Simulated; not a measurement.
## What ZrPbO3 (model cell, started as cubic perovskite with Zr in the octahedra) distorts into

Wanted: the energy along a soft mode of ZrPbO3 (model cell, started as cubic perovskite with Zr in the octahedra) and the structure at the end.

Calculated with an electronic-structure code; DFT PBEsol, scalar-relativistic, plane waves, PAW; PAW set soft_1.

This is a report of a sequence of runs, with most program output left out.

### Step 1. Set-up

Symmetry: Pm-3m, No. 221, cubic system. Conventional cell: a = 4.141 Å, b = 4.141 Å, c = 4.141 Å, α = 90.00°, β = 90.00°, γ = 90.00°. Pb has 12 O at 2.93 Å nearest. Nearest to Zr lie 6 O at 2.07 Å. Nearest to O lie 2 Zr at 2.07 Å. Farther neighbours and most contacts between anions are not listed.

### Step 2. The dispersion

The cell comes from relaxations at this level that are not shown. Stability and thermal properties need the whole zone. Linear response on a 2×2×2 q mesh gives force constants as far as a supercell of that size would, and the tensors from the zone-centre run are typed in so that the long-range dipole term is interpolated apart.

The input, input.yaml:

```yaml
crystal:
  lattice:
    - [4.1411122054, 0.0, 0.0]
    - [0.0, 4.1411122054, 0.0]
    - [0.0, 0.0, 4.1411122054]
  atoms:
    - { symbol: Pb, position: [0.0, 0.0, 0.0] }
    - { symbol: Zr, position: [0.5, 0.5, 0.5] }
    - { symbol: O, position: [0.5, 0.5, 0.0] }
    - { symbol: O, position: [0.5, 0.0, 0.5] }
    - { symbol: O, position: [0.0, 0.5, 0.5] }
kpoints:
  mp_grid: { grid: [12, 12, 12] }
hamiltonian:
  xc: pbesol
  pseudopotentials: { kind: paw, paw: { folder: soft_1 }, xc_functional: pbe }
scf:
  occupations: { method: fixed }
output:
  eigenvalues: true
phonons:
  method: dfpt
  qmesh: [2, 2, 2]
  temperatures: { t_max: 1000, t_step: 50 }
  qpath:
    path:
      - [[0.0, 0.0, 0.0], [0.0, 0.5, 0.0], [0.5, 0.5, 0.0], [0.0, 0.0, 0.0], [0.5, 0.5, 0.5], [0.0, 0.5, 0.0]]
      - [[0.5, 0.5, 0.5], [0.5, 0.5, 0.0]]
    npoints: 10
  non_analytic_term:
    high_frequency_dielectric_tensor: [[6.951, 0.0, 0.0], [0.0, 6.951, 0.0], [0.0, 0.0, 6.951]]
    born_effective_charges:
      - { species: Pb, tensor: [[3.9139, 0.0, 0.0], [0.0, 3.9139, 0.0], [0.0, 0.0, 3.9139]] }
      - { species: Zr, tensor: [[5.9277, 0.0, 0.0], [0.0, 5.9277, 0.0], [0.0, 0.0, 5.9277]] }
      - { species: O, tensor: [[-2.4705, 0.0, 0.0], [0.0, -2.4705, 0.0], [0.0, 0.0, -4.9006]] }
      - { species: O, tensor: [[-2.4705, 0.0, 0.0], [0.0, -4.9006, 0.0], [0.0, 0.0, -2.4705]] }
      - { species: O, tensor: [[-4.9006, 0.0, 0.0], [0.0, -2.4705, 0.0], [0.0, 0.0, -2.4705]] }
    source: "zone-centre run at this cell"
```

Run with:

```sh
dft run input.yaml --threads 8 --pin off --max-ram 16384MiB --backend cpu --events-out ev --progress --plain --runs-dir out
```

Elapsed: 2.7 min, on 8 threads of Arm Neoverse V2, shared host; peak memory 1.8 GiB; 20 min of CPU time.

This step gave:

- gap on the k-mesh: 2.340 eV
- volume per atom: 14.20 Å³
- sum-rule residual before enforcement: 6.10e-5 eV/Å²
- lowest frequency on the path: -182.4 cm⁻¹
- point group: m-3m
- highest frequency on the path or at a solved wavevector: 834.0 cm⁻¹
- highest optical mode at the zone centre (no LO-TO term): 548.9 cm⁻¹
- lowest optical zone-centre mode: -134.3 cm⁻¹
- lowest mode on the q mesh (acoustic modes at Γ apart): -182.4 cm⁻¹

Frequencies (cm⁻¹) solved at each irreducible wavevector; negative means imaginary. Frequencies by wavevector, by row:

| q in reciprocal lattice units | star | mode 1 | mode 2 | mode 3 | mode 4 | mode 13 | mode 14 | mode 15 |
| --- | --- | --- | --- | --- | --- | --- | --- | --- |
| 0 0 0 | 1 | -134.3 | -134.3 | -134.3 | 0 | 548.9 | 548.9 | 548.9 |
| 0 0 -0.5 | 3 | -54.8 | -54.8 | 53.6 | 53.6 | 543.7 | 543.7 | 748.4 |
| 0 -0.5 -0.5 | 3 | -176.8 | -89.6 | -89.6 | -15.8 | 537.2 | 601.8 | 803.6 |
| -0.5 -0.5 -0.5 | 1 | -182.4 | -182.4 | -182.4 | -52 | 591.7 | 591.7 | 834 |

Interpolated from a 2×2×2 q mesh, rough between the solved points, with the LO-TO term (at Γ the limit along the path; where Γ stands inside the path, tables give the limit on arrival). The phonon branches at the labelled points (cm⁻¹):

```csv
point,branch 1,branch 2,branch 3,branch 4,branch 12,branch 13,branch 14,branch 15
Γ,-134,-134,0,0,323,549,549,684
halfway,-97,-97,39,39,349,547,547,715
X,-55,-55,54,54,379,544,544,748
halfway,-124,-63,-59,-39,368,541,580,771
M,-177,-90,-90,-16,352,537,602,804
halfway,-118,-65,-48,10,352,544,572,736
Γ,-134,-134,0,0,323,549,549,684
halfway,-107,-107,-84,-5,346,571,571,756
R,-182,-182,-182,-52,297,592,592,834
halfway,-127,-119,-77,-45,353,570,582,788
X,-55,-55,54,54,379,544,544,748
jump to R,-182,-182,-182,-52,297,592,592,834
halfway,-180,-126,-126,-36,325,571,597,814
M,-177,-90,-90,-16,352,537,602,804
```

Symmetry leaves 4 wavevectors to solve. The lowest mode among them, the acoustic zeros apart, lies at q = (-0.5, -0.5, -0.5) and is imaginary, 182.4i cm⁻¹, so the energy falls along it.

### Step 3. The mode frozen in, largest atomic shift 0 Å

The mode followed lies at q = (-0.5, -0.5, -0.5) with frequency 182.4i cm⁻¹ and is 3-fold degenerate, the softest among the wavevectors solved. At small amplitude the distorted cell has space group no. 140 by a symmetry search on the positions. The undistorted cell that holds it gives the zero of energy on the same k mesh.

System of this step: ZrPbO3 (model cell, started as cubic perovskite with Zr in the octahedra). Symmetry: Pm-3m, No. 221, cubic system. Conventional cell: a = 4.141 Å, b = 4.141 Å, c = 4.141 Å, α = 90.00°, β = 90.00°, γ = 90.00°. Pb has 12 O at 2.93 Å nearest. Zr has 6 O at 2.07 Å nearest. Nearest to O lie 2 Zr at 2.07 Å. Farther neighbours and most contacts between anions are not listed.

The input, input.yaml:

```yaml
crystal:
  lattice:
    - [4.1411122054, 4.1411122054, 0.0]
    - [4.1411122054, 0.0, 4.1411122054]
    - [4.1411122054, 0.0, -4.1411122054]
  atoms:
    - { symbol: Pb, position: [0.0, 0.0, 0.0] }
    - { symbol: Pb, position: [0.0, 0.5, 0.5] }
    - { symbol: Zr, position: [0.5, 0.25, 0.75] }
    - { symbol: Zr, position: [0.5, 0.75, 0.25] }
    - { symbol: O, position: [0.5, 0.0, 0.0] }
    - { symbol: O, position: [0.5, 0.5, 0.5] }
    - { symbol: O, position: [0.0, 0.5, 0.0] }
    - { symbol: O, position: [0.0, 0.0, 0.5] }
    - { symbol: O, position: [0.5, 0.0, 0.5] }
    - { symbol: O, position: [0.5, 0.5, 0.0] }
kpoints:
  mp_grid: { grid: [8, 8, 8] }
hamiltonian:
  xc: pbesol
  pseudopotentials: { kind: paw, paw: { folder: soft_1 }, xc_functional: pbe }
scf:
  occupations: { method: gaussian, width: 0.02 }
output:
  forces: true
  stress: true
  eigenvalues: true
```

The job ended after 1.6 s (8 threads; peak memory 0.72 GiB).

Numbers from this step:

```yaml
pressure: 0.002734 GPa
energy_from_the_undistorted_cell: 0 meV/atom
```

At this level the gap is 2.34 eV on the k-mesh of the self-consistent run, which can miss the band edges.

### Step 4. The mode frozen in, largest atomic shift 0.45 Å

The atoms are moved along the unstable eigenvector, the largest shift by 0.45 Å, with the cell fixed.

input.yaml, the sections that differ from step 3:

```yaml
crystal:
  lattice:
    - [4.1411122054, 4.1411122054, 0.0]
    - [4.1411122054, 0.0, 4.1411122054]
    - [4.1411122054, 0.0, -4.1411122054]
  atoms:
    - { symbol: Pb, position: [0.0, 0.0, 0.0] }
    - { symbol: Pb, position: [0.0, 0.5, 0.5] }
    - { symbol: Zr, position: [0.5, 0.25, 0.75] }
    - { symbol: Zr, position: [0.5, 0.75, 0.25] }
    - { symbol: O, position: [0.5, 0.0543332295, 0.0543332295] }
    - { symbol: O, position: [0.5, 0.4456667705, 0.4456667705] }
    - { symbol: O, position: [0.0, 0.5, 0.0] }
    - { symbol: O, position: [0.0, 0.0, 0.5] }
    - { symbol: O, position: [0.5, -0.0543332295, 0.5543332295] }
    - { symbol: O, position: [0.5, 0.5543332295, -0.0543332295] }
# kpoints, hamiltonian, scf, output: as in step 3
```

It took 3.1 s on 8 threads; peak memory 0.83 GiB.

This step gave:

| Quantity | Value |
| --- | --- |
| pressure | -2.643 GPa |
| gap on the k-mesh | 2.034 eV |
| energy from the undistorted cell | -32.50 meV/atom |

The energy, extrapolated to zero smearing, is -32.50 meV/atom against the undistorted cell.

The run ends at a pressure of -2.64 GPa, with forces up to 0.073 eV/Å.

### Step 5. Energy along the mode, all amplitudes (two of the runs are shown above)

An imaginary frequency means negative curvature, so the energy should fall and then rise again as anharmonic terms take over.

Numbers from this step:

| Quantity | Value |
| --- | --- |
| depth at the lowest point sampled | 32.50 meV/atom |
| largest atomic shift at that point | 0.45 Å |

Energy from the parent against largest atomic shift:

```csv
largest atomic shift (Å),energy from the parent (meV/atom)
0.000,0
0.040,-0.623
0.080,-2.45
0.140,-7.14
0.220,-15.8
0.320,-27.0
0.450,-32.5
0.600,-8.41
```

Displacement at unit largest shift by atom:

```csv
atom,x (Å),y (Å),z (Å),size
Pb1,0.00,0.00,0.00,0.00
Pb2,0.00,0.00,0.00,0.00
Zr3,0.00,0.00,0.00,0.00
Zr4,0.00,0.00,0.00,0.00
O5,1.00,0.00,0.00,1.00
O6,-1.00,0.00,0.00,1.00
O7,0.00,0.00,0.00,0.00
O8,0.00,0.00,0.00,0.00
O9,0.00,0.00,-1.00,1.00
O10,0.00,0.00,1.00,1.00
```

The lowest of the steps tried is at 0.45 Å, 32.5 meV/atom below the parent; the bottom of the well need not coincide with a step.

### Step 6. Relaxation from the frozen mode

Starting from the lowest point found, all atoms and the cell are let go, so that strain and other modes of the same symmetry can join in.

input.yaml: that of step 4 with these lines changed.

```diff
@@ -22,3 +22,3 @@
 scf:
-  occupations: { method: gaussian, width: 0.02 }
+  occupations: { method: fixed }
 output:
@@ -27 +27,6 @@
   eigenvalues: true
+relax:
+  adjacent_minimum: "off"
+  f_tol: 0.002
+  max_steps: 120
+  cell: { stress_tol: 0.03 }
```

Run time: 26 s. Hardware: 8 threads; peak memory 0.86 GiB; 3.3 min of CPU time.

Relaxation path:

```
step  energy less that of the first step (eV)  largest force component (eV/Å)  pressure (GPa)  volume (Å³)
   1                                   0.0000                          0.0733           -2.64       142.03
   2                                  -0.0471                          0.0234            1.77       138.06
   3                                  -0.0545                          0.0168            0.23       139.25
   4                                  -0.0550                          0.0045           -0.01       139.42
   5                                  -0.0551                          0.0015            0.00       139.42
  6*                                  -0.0508                          0.0012           -0.06       139.42
   7                                  -0.0510                          0.0000            0.01       139.34
  8*                                  -0.0509                          0.0001            0.01       139.34
```

Relaxation steps marked * repeat the geometry before them on a plane-wave basis chosen anew for their cell, so energy and pressure can jump there.

Forces are held to the 16 operations that the run works with; a distortion that breaks them can't arise in this run.

```
conventional cell, symmetrised  before  after  change
                         a (Å)   5.856  5.774  -1.4 %
                         b (Å)   5.856  5.774  -1.4 %
                         c (Å)   8.282  8.359  +0.9 %
              volume (Å³/atom)   14.20  13.93  -1.9 %
```

The atoms that moved most (Å, as changes of fractional coordinates times the final cell):

| atom | dx | dy | dz | length |
| --- | --- | --- | --- | --- |
| O6 | -0.012 | 0.000 | 0.000 | 0.012 |
| O5 | 0.012 | 0.000 | 0.000 | 0.012 |
| O9 | 0.000 | 0.000 | -0.012 | 0.012 |
| O10 | 0.000 | 0.000 | 0.012 | 0.012 |

This step gave:

```yaml
pressure: 0.007458 GPa
gap_on_the_k_mesh: 2.046 eV
volume_per_atom: 13.93 Å³
```

The distorted start has space group I4/mcm; the relaxation ends in I4/mcm.

### Step 7. The new phase in its own primitive cell

The relaxed structure is symmetrised, reduced to its primitive cell and relaxed tightly, as its phonons need.

input.yaml, the sections that differ from step 6:

```yaml
crystal:
  lattice:
    - [-2.886963415, 2.886963415, 4.1797144722]
    - [2.886963415, -2.886963415, 4.1797144722]
    - [2.886963415, 2.886963415, -4.1797144722]
  atoms:
    - { symbol: Pb, position: [0.75, 0.25, 0.5] }
    - { symbol: Pb, position: [0.25, 0.75, 0.5] }
    - { symbol: Zr, position: [0.0, 0.0, 0.0] }
    - { symbol: Zr, position: [0.5, 0.5, 0.0] }
    - { symbol: O, position: [0.6941403426, 0.1941403426, 0.8882806851] }
    - { symbol: O, position: [0.3058596574, 0.8058596574, 0.1117193149] }
    - { symbol: O, position: [0.75, 0.75, 0.0] }
    - { symbol: O, position: [0.25, 0.25, 0.0] }
    - { symbol: O, position: [0.1941403426, 0.3058596574, 0.5] }
    - { symbol: O, position: [0.8058596574, 0.6941403426, 0.5] }
relax:
  adjacent_minimum: "off"
  f_tol: 0.001
  max_steps: 60
  cell: { stress_tol: 0.01 }
# kpoints, hamiltonian, scf, output: as in step 6
```

Elapsed: 7.5 s, on 8 threads; peak memory 0.83 GiB.

Little changed from the start: no atom moved by 0.005 Å and no cell edge by 0.1 %.

This step gave:

| Property | Result |
| --- | --- |
| direct gap on mesh | 2.220 eV |

The largest force component left is 0.038 meV/Å and the pressure is 0.007 GPa, within the tolerances set. The cell now holds 13.93 Å³/atom.

### Step 8. Modes of the new phase, k-mesh 8×8×8

A relaxed structure may still be a saddle point, so its zone-centre modes are computed. The response to a homogeneous field gives the Born charges and the dielectric tensor.

input.yaml: that of step 7 with these lines changed.

```diff
@@ -10,4 +10,4 @@
     - { symbol: Zr, position: [0.5, 0.5, 0.0] }
-    - { symbol: O, position: [0.6941403426, 0.1941403426, 0.8882806851] }
-    - { symbol: O, position: [0.3058596574, 0.8058596574, 0.1117193149] }
+    - { symbol: O, position: [0.6941403426, 0.1941403426, 0.8882806852] }
+    - { symbol: O, position: [0.3058596574, 0.8058596574, 0.1117193148] }
     - { symbol: O, position: [0.75, 0.75, 0.0] }
@@ -24,9 +24,6 @@
 output:
-  forces: true
-  stress: true
   eigenvalues: true
-relax:
-  adjacent_minimum: "off"
-  f_tol: 0.001
-  max_steps: 60
-  cell: { stress_tol: 0.01 }
+phonons:
+  method: dfpt
+  dielectric: true
+  rigid_motions: translations
```

Elapsed: 6.4 min, on 8 threads; peak memory 7.1 GiB.

Numbers from this step:

```
sum-rule residual before enforcement                    : 4.27e-5 eV/Å²
miss of the charge sum rule                             : 0.02044 e
estimated error of the dielectric tensor                : 0.03127
estimated error of the Born charges                     : 0.02780 e
point group                                             : 4/mmm
highest optical mode at the zone centre (no LO-TO term) : 780.7 cm⁻¹
lowest optical zone-centre mode                         : -97.16 cm⁻¹
mean high-frequency dielectric constant                 : 6.748
largest Born charge (third of the trace)                : 5.962 e
top of the zone-centre spectrum with the field          : 780.7 cm⁻¹
```

(Continued in part 2 of 2.)

[Logs are printed without paths, hosts, clocks, repeated set-up lines and the standing remarks that a program may print on its own settings, such as how far it seeks lower states.]

[Hosts, paths, dates, database ids (printed as entryN), source tags and the programs' standing remarks are cut or masked in the printed files.]
